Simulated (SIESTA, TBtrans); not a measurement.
# Green-function transport: 1 layer of Ag in Pt(100), on the host's in-plane sites, first of a series, part 4 of 4

How does the conductance change along a series of junctions, the first being 1 layer of Ag in Pt(100), on the host's in-plane sites? The current runs along the third cell vector; the first and last atoms are layers of the leads.

SIESTA 5.4.2 and TBtrans 5.4.2; PBE, numerical atomic orbitals (SZP), PseudoDojo norm-conserving files converted to PSML; Green functions with half-infinite leads (the session's first sound run).

So far, conductance (G₀): step 4 (transmission at zero bias, 14 atoms, case layers 1) 0.765; step 6 (2 layers of Ag in Pt(100), on the host's in-plane sites, case …) 0.578; step 8 (16 atoms, case layers 3) 0.592; step 10 (16 atoms, case layers 4) 0.591; step 12 (18 atoms, case layers 5) 0.590.

### 14. Transmission at zero bias, 18 atoms, case layers 6

This step: PBE, numerical atomic orbitals (SZP), PseudoDojo norm-conserving files converted to PSML; Hamiltonian of the periodic cell between leads' self-energies (TBtrans 5.4.2).

TBT.fdf reads:

```
TS.Voltage 0 eV
TBT.HS DEV.TSHS
%block TBT.k
  18 0 0 0.0
  0 18 0 0.0
  0 0 1 0.0
%endblock TBT.k
%block TBT.Contour.line
  from -1.02 eV to 1.02 eV
  delta 0.04 eV
  method mid-rule
%endblock TBT.Contour.line
TBT.T.Bulk true
TBT.DOS.Gf true
TBT.T.Eig 0
TBT.Elecs.Eta 0.0001 eV
%include DEV.fdf
```

Started as:

```bash
$ OMP_NUM_THREADS=1 mpirun -n 4 tbtrans TBT.fdf > s5.tbt0.out
```

What it wrote:

```text
[set-up: chosen lines alone; mixer, timer, moment and ruler lines and repeats of a warning are left out throughout]
                           *  WELCOME TO TBtrans  *
reinit: Reading from file TBT.fdf
reinit: System Label: DEV
tbt: Number of transport k-points = 164
tbt: Electronic temperature (reference)             =  300.0000 K
tbt: No applied bias
tbt:           >> Electrodes <<
tbt: >> Left
tbt:   Chemical shift                               =    0.000000 eV
tbt:   Electronic temperature                       =  300.000000 K
[...]
tbt:   Electronic temperature                       =  300.000000 K
tbt:   Electrode self-energy imaginary Eta          =  0.1000E-03 eV
ts:              >> TBtrans contour <<
 Left principal cell is perfect!
 Right principal cell is perfect!
Region (10): [A]-device
  [ 5 -- 14 ]
  [ 1 -- 4 ]
  [ 5 -- 8 ]
  [ 15 -- 18 ]
  [ 11 -- 14 ]
Region (4): [TRI] device region
tbt: [memory] sum of electrode and sparse: 3.841 MB
tbt: Estimated file size of DEV.TBT.nc: 7.571 MB
[...]
Currents (ensure entire Fermi function window):
Left -> Right, V [V] / I [A]:  0.00000     V /  0.00000     A
Left -> Right, V [V] / P [W]:  0.00000     V /  0.00000     W
```

The job ended after 44 s (4 MPI ranks of Intel Xeon Platinum 8559C (Emerald Rapids), shared host; peak memory 0.25 GiB).

One spin. The transmission by energy, zero at the Fermi level:

energy (eV), transmission and a bar from the least value:
```
   -1.000      0.351 
   -0.920      0.421 ######
   -0.800      0.450 ########
   -0.720      0.473 ##########
   -0.600      0.464 #########
   -0.520      0.479 ###########
   -0.440      0.561 #################
   -0.360      0.610 #####################
   -0.320      0.593 ####################
   -0.240      0.590 ####################
   -0.160      0.559 #################
   -0.040      0.587 ###################
    0.000      0.595 ####################
    0.040      0.617 ######################
    0.160      0.615 ######################
    0.240      0.614 ######################
    0.320      0.623 ######################
    0.440      0.647 ########################
    0.520      0.643 ########################
    0.600      0.640 ########################
    0.720      0.636 ########################
    0.800      0.655 #########################
    0.920      0.655 #########################
    1.000      0.714 ##############################
```

The conductance is 0.597 G0, 22 % under that of the case layers 1. Per area that is a resistance of 0.00171 Ω µm², or 1.22 fΩ m² once the contact resistance of the lead's 2.091 channels (thermal mean) is taken off.

### 15. Comparing the runs

The series side by side:

```
    case  conductance (G₀)
layers 1            0.7648
layers 2            0.5782
layers 3            0.5920
layers 4            0.5913
layers 5            0.5899
layers 6            0.5965
```

The runs together. Table of transmission by energy, zero at the Fermi level:

```
energy (eV)  layers 1  layers 2  layers 3  layers 4  layers 5  layers 6
     -1.000     0.785     0.418     0.368     0.356     0.367     0.351
     -0.920     0.834     0.453     0.381     0.407     0.375     0.421
     -0.880     0.856     0.478     0.412     0.435     0.405     0.461
     -0.800     0.811     0.506     0.442     0.433     0.449     0.450
     -0.680     0.877     0.518     0.494     0.441     0.468     0.455
     -0.600     0.895     0.514     0.488     0.466     0.468     0.464
     -0.520     0.895     0.515     0.494     0.481     0.478     0.479
     -0.400     0.958     0.603     0.590     0.581     0.554     0.588
     -0.360      1.00     0.614     0.600     0.595     0.564     0.610
     -0.280     0.949     0.567     0.603     0.597     0.578     0.600
     -0.200     0.923     0.562     0.591     0.586     0.598     0.583
     -0.120     0.836     0.560     0.564     0.573     0.562     0.543
      0.000     0.758     0.569     0.590     0.580     0.594     0.595
      0.120     0.678     0.618     0.594     0.633     0.593     0.621
      0.200     0.654     0.625     0.606     0.630     0.612     0.612
      0.280     0.638     0.630     0.613     0.628     0.622     0.620
      0.400     0.645     0.654     0.641     0.650     0.649     0.649
      0.520     0.642     0.653     0.641     0.646     0.650     0.643
      0.600     0.642     0.653     0.640     0.644     0.649     0.640
      0.680     0.643     0.653     0.640     0.642     0.647     0.637
      0.800     0.665     0.677     0.661     0.661     0.667     0.655
      0.920     0.686     0.680     0.660     0.655     0.660     0.655
      1.000     0.740     0.743     0.706     0.703     0.690     0.714
```

### 16. The series

This step: conductance over a series of junctions (SIESTA post-processed).

The members are gathered to read the trend.

Conductance against layers:

```
layers  conductance (G0 = 2e²/h, a cell)
  1.00                             0.765
  2.00                             0.578
  3.00                             0.592
  4.00                             0.591
  5.00                             0.590
  6.00                             0.597
```

### 17. Outcome

```
conductance, layers 1 : 0.765 G₀
conductance, layers 6 : 0.597 G₀
```

The conductance goes from 0.765 to 0.597 G0 as the number of layers goes from 1 to 6, not monotonically: its largest value, 0.765 G0, lies at 1 and its least, 0.578 G0, at 2. In the case layers 1 the junction passes 37 % of what the lead's channels allow. The geometry stands as built, unrelaxed. The transverse mesh and the energy step were not refined, so the conductance is not shown to be converged. The film keeps the host's in-plane lattice and layer stacking, a strained phase that need not be stable. Spin-orbit coupling is left out. Of the session's 22 records, 8 are not shown: repeated electrode runs and relaxations, cycles of the same form as earlier ones, some side tests of settings, or summaries that rest on unsound runs.

[Logs are printed without paths, hosts, clocks, repeated set-up lines and the standing remarks that a program may print on its own settings, such as how far it seeks lower states.]

[Hosts, paths, dates, database ids (printed as entryN), source tags and the programs' standing remarks are cut or masked in the printed files.]

[The hand estimate by Mott's formula is printed only where it lies within 25 % of the full integral.]
